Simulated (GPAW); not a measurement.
# Calculated records

**Mo2CCl2 MXene monolayer: work function by functional and basis**

The cell holds 5 atoms: 2 Cl, 2 Mo and 1 C. Its edges and angles: a = 3.356 Å, b = 3.356 Å, c = 19.407 Å, α = 90.0°, β = 90.0°, γ = 120.0°. Vacuum lies along c.

* method: GPAW, PAW setups; slab in vacuum (and 2 further levels or steps)
* program: GPAW 26.7.0
* settings of one run: mode pw, cutoff 500 eV, PBE, k mesh (12, 12), fermi-dirac smearing, smearing width 0.05 eV, nbands 160, dipole on, probe 4.8 Å, vac 7 Å
* cost: 10 runs, 28 min in all on 1 thread of Intel Xeon Platinum 8488C (Sapphire Rapids), shared host (the runs of this entry)
* notes: This run has no spin polarisation, although Mo can carry a moment. The layer’s cell and atoms come from the relaxation; spin-orbit coupling and temperature are left out.
* work function, both faces: 4.50 eV
* dipole along the normal: -1.4e-4 e Å

With plane waves and PBE the work function is 4.50 eV on the upper face and 4.50 eV on the lower. Over the sound runs of the table the upper face's work function spans 4.409 (revPBE) to 4.960 eV (vdW-DF2).

[Hosts, paths, dates, database ids (printed as entryN), source tags and the programs' standing remarks are cut or masked in the printed files.]
